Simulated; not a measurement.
# The I–V curve of a Li/BeS/Li junction, part 3 of 5

What current flows through Li/BeS/Li, and is the curve linear and symmetric? Both electrodes are Li bcc(001); the barrier is BeS zinc blende(001) (Be and Be faces). In the first transport cell, after relaxation, the nearest pair of electrode and barrier is Li–Be at 2.36 Å, at a slant, at the lower face and Li–Be at 2.64 Å, at a slant, at the upper one. All share a net of side 3.44 Å, which strains the lower electrode by +0.0 % and the barrier by -0.3 %, against typed lattice constants near PBE's. The first steps treat the bulk electrodes alone.

PBE DFT, plane waves, PAW files (the session's first sound run).

So far. Step 3 (Relaxing the interfaces): The largest force component on a free atom ends at 0.019 eV/Å. At one or more of this run's solves the program warned of density in the dipole ramp over its bound, where dipole, forces and levels can be off.

### Step 4. Current against voltage

This step: PBE DFT, plane waves, PAW files; current against voltage, self-consistent between two reservoirs.

System of this step: Li/BeS/Li. The cell holds 31 atoms: 26 Li, 3 Be and 2 S. Its edges and angles: a = 3.440 Å, b = 3.440 Å, c = 63.538 Å, α = 90.0°, β = 90.0°, γ = 90.0°. Regions: left electrode, 13 atoms (13 Li); barrier, 5 atoms (3 Be and 2 S); right electrode, 13 atoms (13 Li). Vacuum lies along c.

Under bias the potential drop changes the barrier, so density and potential are solved anew at each voltage between two reservoirs. The leads must hold the reservoirs as well as the screening charge.

The input, input.yaml:

```yaml
crystal:
  lattice:
    - [3.44, 0.0, 0.0]
    - [0.0, 3.44, 0.0]
    - [0.0, 0.0, 63.5379186657]
  atoms:
    - { symbol: Li, position: [0.0, 0.0, 0.1101704328] }
    - { symbol: Li, position: [0.5, 0.5, 0.1376149998] }
    - { symbol: Li, position: [0.0, 0.0, 0.1650595668] }
    - { symbol: Li, position: [0.5, 0.5, 0.1925041338] }
    - { symbol: Li, position: [0.0, 0.0, 0.2199487008] }
    - { symbol: Li, position: [0.5, 0.5, 0.2473932678] }
    - { symbol: Li, position: [0.0, 0.0, 0.2748378348] }
    - { symbol: Li, position: [0.5, 0.5, 0.3022824018] }
    - { symbol: Li, position: [0.0, 0.0, 0.3297269687] }
    - { symbol: Li, position: [0.5, 0.5, 0.3571715357] }
    - { symbol: Li, position: [0.0, 0.0, 0.3846161027] }
    - { symbol: Li, position: [0.5, 0.5, 0.4120606697] }
    - { symbol: Li, position: [0.0, 0.0, 0.4309017205] }
    - { symbol: Be, position: [0.5, 0.0, 0.4562572624] }
    - { symbol: S, position: [0.0, 0.0, 0.4743327885] }
    - { symbol: Be, position: [0.0, 0.5, 0.4939271167] }
    - { symbol: S, position: [0.5, 0.5, 0.5131094106] }
    - { symbol: Be, position: [0.5, 0.0, 0.531699711] }
    - { symbol: Li, position: [0.0, 0.0, 0.563192348] }
    - { symbol: Li, position: [0.5, 0.5, 0.5879393303] }
    - { symbol: Li, position: [0.0, 0.0, 0.6153838973] }
    - { symbol: Li, position: [0.5, 0.5, 0.6428284643] }
    - { symbol: Li, position: [0.0, 0.0, 0.6702730313] }
    - { symbol: Li, position: [0.5, 0.5, 0.6977175982] }
    - { symbol: Li, position: [0.0, 0.0, 0.7251621652] }
    - { symbol: Li, position: [0.5, 0.5, 0.7526067322] }
    - { symbol: Li, position: [0.0, 0.0, 0.7800512992] }
    - { symbol: Li, position: [0.5, 0.5, 0.8074958662] }
    - { symbol: Li, position: [0.0, 0.0, 0.8349404332] }
    - { symbol: Li, position: [0.5, 0.5, 0.8623850002] }
    - { symbol: Li, position: [0.0, 0.0, 0.8898295672] }
kpoints:
  mp_grid: { grid: [8, 8, 1] }
scf:
  occupations: { method: fermi_dirac, width: 0.1 }
  max_iter: 150
hamiltonian:
  xc: pbe
output:
  current_voltage:
    bias: [0.8, 1.0, -0.8, -1.0]
    kmesh: [16, 16]
    leads: [[5, 6], [24, 25]]
    electrode_ends: [12, 18]
  write_potential: true
  write_density: true
  volumetric_format: npy
  elf: true
```

Command:

```sh
$ dft run input.yaml --threads 4 --pin off --max-ram 16384MiB --backend cpu --events-out ev --progress --plain --runs-dir out
```

Numbers of over 12 decimals in the logs are rounded to 6 here.

The program printed:

```text
[...]
Crystal: 31 atoms, lattice volume = 751.882 Å³
Basis set: ecut = 420 eV, 14649 PW (Γ)
Bands: 79, of which v1, the nominal top of the filled ones, is band 48 counted from 1 (47 counted from 0)
Symmetry: 4 space group operations
[...]
k-points: 25 of 64
[...]
SCF iter   1: F=—  HF=-7405.402045 eV  |F-HF|=—  |Δ(HF+E_count)|=         —  Δρ=3.40e-3  dr2=3.65e1  ethr=1.77e-3  ⟨swp⟩=12.5  Hψ=13596  notcnv=0  defer=179
[...]
SCF iter   8: F=-7405.232247 eV  HF=-7405.232247 eV  |F-HF|=1.04e-8  |Δ(HF+E_count)|=   2.30e-7  Δρ=1.17e-6  dr2=2.51e-8  ethr=1.04e-10  ⟨swp⟩=18.1  Hψ=8816  notcnv=0
SCF 1 converged in 8 iterations: F = -7405.232247 eV  dr2 = 2.51e-8
[...]
bias +0 V, iteration  1: dr2 9.00e-3 eV, mean Fermi level 0.7718 eV
bias +0 V, iteration  2: dr2 4.78e-5 eV, mean Fermi level 0.7752 eV
bias +0 V, iteration  3: dr2 9.02e-6 eV, mean Fermi level 0.7758 eV
bias +0 V, iteration  4: dr2 1.61e-6 eV, mean Fermi level 0.7761 eV
bias +0 V, iteration  5: dr2 1.33e-7 eV, mean Fermi level 0.7762 eV
bias +0 V, iteration  6: dr2 1.66e-8 eV, mean Fermi level 0.7763 eV
bias +0.8 V, iteration  1: dr2 3.35e2 eV, mean Fermi level 0.7530 eV
bias +0.8 V, iteration  2: dr2 4.99e0 eV, mean Fermi level 0.7737 eV
bias +0.8 V, iteration  3: dr2 3.47e-1 eV, mean Fermi level 0.7813 eV
bias +0.8 V, iteration  4: dr2 6.27e-3 eV, mean Fermi level 0.7819 eV
bias +0.8 V, iteration  5: dr2 1.19e-3 eV, mean Fermi level 0.7819 eV
bias +0.8 V, iteration  6: dr2 7.99e-5 eV, mean Fermi level 0.7825 eV
bias +0.8 V, iteration  7: dr2 1.79e-5 eV, mean Fermi level 0.7828 eV
bias +0.8 V, iteration  8: dr2 6.35e-7 eV, mean Fermi level 0.7829 eV
bias +0.8 V, iteration  9: dr2 1.73e-7 eV, mean Fermi level 0.7829 eV
bias +0.8 V, iteration 10: dr2 3.73e-8 eV, mean Fermi level 0.7830 eV
bias +1 V, iteration  1: dr2 1.39e-2 eV, mean Fermi level 0.7852 eV
bias +1 V, iteration  2: dr2 6.78e-3 eV, mean Fermi level 0.7835 eV
bias +1 V, iteration  3: dr2 1.46e-4 eV, mean Fermi level 0.7838 eV
bias +1 V, iteration  4: dr2 7.22e-6 eV, mean Fermi level 0.7837 eV
bias +1 V, iteration  5: dr2 1.56e-6 eV, mean Fermi level 0.7838 eV
bias +1 V, iteration  6: dr2 2.70e-7 eV, mean Fermi level 0.7838 eV
bias +1 V, iteration  7: dr2 1.69e-8 eV, mean Fermi level 0.7838 eV
bias -0.8 V, iteration  1: dr2 1.08e-1 eV, mean Fermi level 0.7703 eV
bias -0.8 V, iteration  2: dr2 3.40e-2 eV, mean Fermi level 0.7706 eV
bias -0.8 V, iteration  3: dr2 7.74e-4 eV, mean Fermi level 0.7703 eV
bias -0.8 V, iteration  4: dr2 9.52e-5 eV, mean Fermi level 0.7704 eV
bias -0.8 V, iteration  5: dr2 2.56e-5 eV, mean Fermi level 0.7704 eV
bias -0.8 V, iteration  6: dr2 9.17e-7 eV, mean Fermi level 0.7705 eV
bias -0.8 V, iteration  7: dr2 1.05e-7 eV, mean Fermi level 0.7705 eV
bias -0.8 V, iteration  8: dr2 1.82e-8 eV, mean Fermi level 0.7705 eV
bias -1 V, iteration  1: dr2 2.19e-2 eV, mean Fermi level 0.7678 eV
bias -1 V, iteration  2: dr2 1.44e-3 eV, mean Fermi level 0.7677 eV
bias -1 V, iteration  3: dr2 5.18e-4 eV, mean Fermi level 0.7675 eV
bias -1 V, iteration  4: dr2 1.42e-5 eV, mean Fermi level 0.7674 eV
bias -1 V, iteration  5: dr2 1.34e-6 eV, mean Fermi level 0.7674 eV
bias -1 V, iteration  6: dr2 2.09e-7 eV, mean Fermi level 0.7674 eV
bias -1 V, iteration  7: dr2 2.48e-8 eV, mean Fermi level 0.7674 eV
transmission: 278 of 2754 steps passed
transmission: 558 of 2754 steps passed
[...]
transmission: 2754 of 2754 steps passed
WARN: The output density's exchange-correlation potential varies sharply where the density is thin. Do not read a vacuum level from v_tot or v_xc, or from such a field of the output density. On a cell that repeats whose density bears no net charge and no dipole along the vacuum's axis use v_es (v_loc + v_h of the components); under efield.dipole_correction with no amplitude use v_es + v_field, which holds any externa [...]
SCF converged after 8 iterations
Free energy (F): -7405.232247 eV
[...]
Internal energy: -7404.818066 eV  (E = F + TS)
E sigma→0 (E₀):  -7405.025157 eV
Entropy (-TS):   -0.414182 eV (-13.361 meV/atom)
Fermi energy:    0.773982 eV
[...]
--- Band table (eV; the first three rows and the last of 25) ---
  k-point 0: bands = [... 44 lower, -1.1811, -1.0477, -0.6462, -0.4746, -0.0359, 0.1352, 0.6538, 0.8275, ... 27 higher]
  k-point 1: bands = [... 44 lower, -1.0180, -0.9225, -0.4895, -0.3612, 0.1058, 0.2479, 0.7830, 0.9463, ... 27 higher]
  k-point 2: bands = [... 44 lower, -0.6007, -0.5693, -0.1085, -0.0231, 0.4541, 0.5823, 1.0933, 1.2512, ... 27 higher]
  k-point 24: bands = [... 44 lower, 1.3700, 1.3889, 1.5069, 1.5718, 1.7473, 1.7701, 1.9346, 1.9964, ... 27 higher]
--- Current–voltage curve ---
  leads      : [5, 6] from 7.00 to 26.18 and [24, 25] from 37.36 to 56.54 Å, reservoirs outside 19.21 and 44.33
  electrodes : end at 27.38 and 35.78 Å
  density    : 121 bands, filled at a thermal energy of 1.000e-1 eV; current at 300 K
  bias (V)   current (A)   every other point   every other energy   edges, levels   drop (V)   electrons moved   misfit (meV)   iterations
        +0      0.0000e0            0.0000e0             0.0000e0        0.0000e0     +0.000            0.00e0           11.5   6
      +0.8     3.7834e-6           4.0160e-6            3.7811e-6      3.1109e-11     +0.737          -5.28e-3           15.9   10
        +1     4.2224e-6           4.4010e-6            4.2207e-6      4.0475e-11     +0.928          -8.09e-3           16.7   7
      -0.8    -4.3620e-6          -4.2175e-6           -4.3611e-6      1.7362e-10     -0.745           4.82e-3            8.7   8
        -1    -5.6390e-6          -5.3101e-6           -5.6373e-6      1.0457e-11     -0.930           5.34e-3            9.2   7
  At 0 V the conductance is 5.9423e-6 S, 5.0216e13 S/m².
```

It took 21 min on 4 threads of Arm Neoverse V2, shared host; peak memory 3.7 GiB.

Numbers from this step:

* free energy: -7405.2322 eV
* Fermi energy: 0.7740 eV
* conductance at zero bias: 5.02e13 S/m²

Checks by voltage:

| bias (V) | current density (ampere/m²) | current on every other mesh point (ampere) | drop across the junction (V) | electrons moved | electrons in bound states | misfit, lower lead (eV) | misfit, upper lead (eV) | iterations |
| --- | --- | --- | --- | --- | --- | --- | --- | --- |
| -1 | -4.77e13 | -5.31e-6 | -0.9296 | 0.005339 | 5.52e-4 | 0.007407 | 0.009184 | 7 |
| -0.8 | -3.69e13 | -4.22e-6 | -0.7446 | 0.004817 | 4.52e-4 | 0.008662 | 0.00775 | 8 |
| 0 | 0 | 0 | 0 | 0 | 0 | 0.01155 | 0.004137 | 6 |
| 0.8 | 3.20e13 | 4.02e-6 | 0.7369 | -0.005279 | 2.73e-4 | 0.01587 | 0.003895 | 10 |
| 1 | 3.57e13 | 4.40e-6 | 0.9285 | -0.00809 | 3.55e-4 | 0.01674 | 0.00404 | 7 |

Cell area 11.834 Å^2. Current through one cell against bias:

| bias (V) | current through one cell (μA) |
| --- | --- |
| -1.000 | -5.64 |
| -0.800 | -4.36 |
| 0.000 | 0 |
| 0.800 | 3.78 |
| 1.000 | 4.22 |

Bias 0 V. Transmission and channels, zone mean against energy, zero at the mean Fermi level:

| energy (eV) | transmission | channels, left | channels, right |
| --- | --- | --- | --- |
| -0.259 | 0.0863 | 1.11 | 1.11 |
| -0.233 | 0.0857 | 1.11 | 1.11 |
| -0.207 | 0.0855 | 1.11 | 1.11 |
| -0.181 | 0.0854 | 1.14 | 1.14 |
| -0.155 | 0.0914 | 1.14 | 1.14 |
| -0.129 | 0.0817 | 1.16 | 1.16 |
| -0.103 | 0.0818 | 1.16 | 1.16 |
| -0.078 | 0.0755 | 1.16 | 1.16 |
| -0.052 | 0.0756 | 1.19 | 1.16 |
| -0.026 | 0.0755 | 1.19 | 1.19 |
| 0.000 | 0.0749 | 1.19 | 1.19 |
| 0.026 | 0.0777 | 1.22 | 1.22 |
| 0.052 | 0.0777 | 1.22 | 1.22 |
| 0.078 | 0.0780 | 1.22 | 1.22 |
| 0.103 | 0.0785 | 1.22 | 1.22 |
| 0.129 | 0.0797 | 1.22 | 1.22 |
| 0.155 | 0.0787 | 1.22 | 1.22 |
| 0.181 | 0.0744 | 1.25 | 1.22 |
| 0.207 | 0.0713 | 1.25 | 1.25 |
| 0.233 | 0.0733 | 1.27 | 1.27 |
| 0.259 | 0.0743 | 1.29 | 1.27 |

Bias 1 V. Table of transmission and channels, zone mean by energy, zero at the mean Fermi level:

| energy (eV) | transmission | channels, left | channels, right |
| --- | --- | --- | --- |
| -0.776 | 0.0709 | 0.754 | 1.11 |
| -0.724 | 0.0678 | 0.754 | 1.11 |
| -0.698 | 0.0664 | 0.754 | 1.11 |
| -0.646 | 0.0650 | 0.801 | 1.14 |
| -0.620 | 0.0661 | 0.832 | 1.14 |
| -0.569 | 0.0645 | 0.832 | 1.16 |
| -0.517 | 0.0637 | 0.863 | 1.16 |
| -0.491 | 0.0631 | 0.863 | 1.19 |
| -0.439 | 0.0634 | 0.879 | 1.22 |
| -0.388 | 0.0635 | 0.910 | 1.22 |
| -0.362 | 0.0643 | 0.941 | 1.22 |
| -0.310 | 0.0656 | 0.941 | 1.22 |
| -0.284 | 0.0668 | 0.941 | 1.22 |
| -0.259 | 0.0689 | 0.941 | 1.25 |
| -0.233 | 0.0668 | 0.941 | 1.27 |
| -0.181 | 0.0553 | 0.941 | 1.25 |
| -0.155 | 0.0558 | 0.941 | 1.29 |
| -0.129 | 0.0598 | 0.973 | 1.29 |
| -0.103 | 0.0537 | 0.973 | 1.26 |
| -0.052 | 0.0473 | 0.973 | 1.28 |
| -0.026 | 0.0489 | 1.00 | 1.25 |
| 0.000 | 0.0488 | 1.02 | 1.25 |
| 0.026 | 0.0502 | 1.05 | 1.25 |
| 0.052 | 0.0526 | 1.05 | 1.25 |
| 0.103 | 0.0519 | 1.05 | 1.21 |
| 0.129 | 0.0615 | 1.11 | 1.21 |
| 0.155 | 0.0597 | 1.11 | 1.21 |
| 0.181 | 0.0526 | 1.11 | 1.21 |
| 0.233 | 0.0502 | 1.11 | 1.23 |
| 0.284 | 0.0424 | 1.14 | 1.20 |
| 0.310 | 0.0378 | 1.14 | 1.17 |
| 0.362 | 0.0404 | 1.16 | 1.11 |
| 0.388 | 0.0416 | 1.16 | 1.11 |
| 0.439 | 0.0439 | 1.19 | 1.04 |
| 0.491 | 0.0509 | 1.22 | 1.04 |
| 0.517 | 0.0545 | 1.22 | 1.04 |
| 0.569 | 0.0627 | 1.22 | 1.01 |
| 0.595 | 0.0671 | 1.22 | 1.01 |
| 0.620 | 0.0524 | 1.22 | 1.01 |
| 0.646 | 0.0525 | 1.22 | 1.03 |
| 0.698 | 0.0458 | 1.27 | 0.934 |
| 0.724 | 0.0413 | 1.29 | 0.949 |
| 0.776 | 0.0445 | 1.29 | 0.980 |

Bias -1 V. Table of transmission and channels, zone mean by energy, zero at the mean Fermi level:

| energy (eV) | transmission | channels, left | channels, right |
| --- | --- | --- | --- |
| -0.776 | 0.0780 | 1.11 | 0.754 |
| -0.724 | 0.0802 | 1.11 | 0.754 |
| -0.698 | 0.0769 | 1.11 | 0.754 |
| -0.620 | 0.0812 | 1.14 | 0.832 |
| -0.543 | 0.0803 | 1.16 | 0.832 |
| -0.491 | 0.0807 | 1.19 | 0.863 |
| -0.465 | 0.0873 | 1.19 | 0.879 |
| -0.414 | 0.0850 | 1.22 | 0.879 |
| -0.362 | 0.0882 | 1.22 | 0.941 |
| -0.336 | 0.0874 | 1.22 | 0.941 |
| -0.259 | 0.0815 | 1.25 | 0.941 |
| -0.181 | 0.0643 | 1.26 | 0.941 |
| -0.103 | 0.0559 | 1.26 | 0.973 |
| -0.026 | 0.0636 | 1.25 | 1.00 |
| 0.000 | 0.0648 | 1.25 | 1.02 |
| 0.026 | 0.0623 | 1.25 | 1.05 |
| 0.103 | 0.0677 | 1.21 | 1.05 |
| 0.181 | 0.0714 | 1.21 | 1.11 |
| 0.259 | 0.0714 | 1.20 | 1.11 |
| 0.336 | 0.0789 | 1.11 | 1.16 |
| 0.414 | 0.0872 | 1.11 | 1.16 |
| 0.491 | 0.0821 | 1.04 | 1.22 |
| 0.543 | 0.0738 | 1.01 | 1.22 |
| 0.620 | 0.0562 | 1.03 | 1.22 |
| 0.698 | 0.0549 | 0.949 | 1.27 |
| 0.776 | 0.0609 | 0.980 | 1.29 |

Table of Hartree potential energy less that at 0 V, planar mean by z:

| z (Å) | 0.8 V (eV) | 1 V (eV) | -0.8 V (eV) | -1 V (eV) |
| --- | --- | --- | --- | --- |
| 0.0 | 0.0096 | 0.0115 | 0.00244 | 0.00156 |
| 2.5 | 0.209 | 0.261 | -0.198 | -0.249 |
| 5.0 | 0.384 | 0.480 | -0.381 | -0.478 |
| 7.5 | 0.405 | 0.505 | -0.406 | -0.509 |
| 10.0 | 0.406 | 0.506 | -0.403 | -0.505 |
| 12.5 | 0.402 | 0.502 | -0.404 | -0.507 |
| 15.0 | 0.390 | 0.488 | -0.390 | -0.490 |
| 17.5 | 0.382 | 0.478 | -0.374 | -0.468 |
| 20.0 | 0.380 | 0.477 | -0.377 | -0.472 |
| 22.5 | 0.390 | 0.488 | -0.379 | -0.474 |
| 25.0 | 0.395 | 0.492 | -0.377 | -0.472 |
| 27.5 | 0.273 | 0.315 | -0.261 | -0.343 |
| 30.0 | 0.134 | 0.181 | -0.134 | -0.180 |
| 32.5 | -0.194 | -0.242 | 0.0833 | 0.127 |
| 35.0 | -0.343 | -0.405 | 0.275 | 0.367 |
| 37.5 | -0.347 | -0.432 | 0.381 | 0.479 |
| 40.0 | -0.344 | -0.431 | 0.361 | 0.451 |
| 42.5 | -0.357 | -0.450 | 0.361 | 0.449 |
| 45.0 | -0.351 | -0.444 | 0.366 | 0.456 |
| 47.5 | -0.371 | -0.467 | 0.374 | 0.467 |
| 50.0 | -0.388 | -0.487 | 0.384 | 0.479 |
| 52.5 | -0.389 | -0.487 | 0.390 | 0.486 |
| 55.0 | -0.391 | -0.490 | 0.393 | 0.489 |
| 57.5 | -0.403 | -0.505 | 0.403 | 0.503 |
| 60.0 | -0.272 | -0.341 | 0.282 | 0.351 |
| 62.5 | -0.0736 | -0.0926 | 0.0856 | 0.106 |

Valence density in the ca plane at fractional y = 0.000, with atoms of Li and Be and S within 0.2 Å of it. It is the smooth field of the valence electrons, not physical close to the nuclei.

Values in e/Å³, 5 rows by 16 columns, each cell a mean:
```
0.2 0.1 0.5 1.2 0.1 0.8 1.0 0.3 1.0 0.6 0.1 0.1 0.1 0.2 1.6 0.1
0.1 0.1 0.1 0.1 0.1 0.1 0.1 0.3 0.5 0.2 0.1 0.1 0.1 0.1 0.1 0.1
0.1 0.1 0.1 0.1 0.1 0.1 0.2 0.2 0.2 0.1 0.1 0.2 0.1 0.2 0.1 0.1
0.1 0.1 0.1 0.1 0.1 0.1 0.1 0.3 0.7 0.3 0.1 0.1 0.1 0.1 0.1 0.1
0.3 0.1 1.0 2.3 0.1 1.5 1.8 0.3 0.8 0.7 0.1 0.0 0.1 0.3 3.0 0.1
```
Columns run along c (16.0 Å, from fractional 0.34 to 0.59 of the cell), rows up along a (3.4 Å). Atoms in or near the plane, at fractional coordinates: Li at (0.38, 0.00), Li at (0.43, 0.00), Be at (0.46, 0.50), S at (0.47, 0.00), Be at (0.53, 0.50), Li at (0.56, 0.00).

Electrostatic potential energy in the ca plane at fractional y = 0.000, with atoms of Li and Be and S within 0.2 Å of it. With pseudopotentials it is smooth inside the atoms' cores, unlike the true potential.

Ten even steps from '0' (-39 eV) to '9' (3 eV), each cell a mean:
```
52268984010489999999999622589999622589999851
87788887323799999998999877899999876899999986
99998656788999999865689999999999999999999999
99996102799999999720169999999999999999999999
99996001699999999610069999999999999999999999
99997324789999999742479999999999999999999999
98888877656899999987899988999999988899999998
74478985100589999999999744799999744689999864
40158983020389999999998510489999610489999840
```
Columns run along c (16.0 Å, from fractional 0.42 to 0.67 of the cell; values clipped at the 3rd and 97th percentile), rows up along a (3.4 Å). Atoms in or near the plane, at fractional coordinates: Li at (0.43, 0.00), Be at (0.46, 0.50), S at (0.47, 0.00), Be at (0.53, 0.50), Li at (0.56, 0.00), Li at (0.62, 0.00), Li at (0.67, 0.00).

ELF in the ca plane at fractional y = 0.000, with atoms of Li and Be and S within 0.2 Å of it. It is the smooth field of the valence electrons, not physical close to the nuclei.

Ten even steps from '0' (0.02 × 1e-1) to '9' (9.85 × 1e-1), each cell a mean:
```
28710478624873000024772189305651189403663039
00013479987741000124786101025663001015665101
44576358986410001111489742356665311246666521
78997102542100001100179987666666655566666665
78997000221000012100179997666666665666666666
67887226765200001100389975566666533456666643
11145479987630000113688410136664100035666300
04301478866762000124783045115762045104664015
49930378403873000024761399504651299603663059
```
Columns run along c (16.0 Å, from fractional 0.42 to 0.67 of the cell), rows up along a (3.4 Å). Atoms in or near the plane, at fractional coordinates: Li at (0.43, 0.00), Be at (0.46, 0.50), S at (0.47, 0.00), Be at (0.53, 0.50), Li at (0.56, 0.00), Li at (0.62, 0.00), Li at (0.67, 0.00).

All 5 points reached self-consistency. On every other mesh point the currents change by up to 6 %. The leads' potential repeats within 17 meV.

(Continued in part 4 of 5.)

[Logs are printed without paths, hosts, clocks, repeated set-up lines and the standing remarks that a program may print on its own settings, such as how far it seeks lower states.]

[Hosts, paths, dates, database ids (printed as entryN), source tags and the programs' standing remarks are cut or masked in the printed files.]
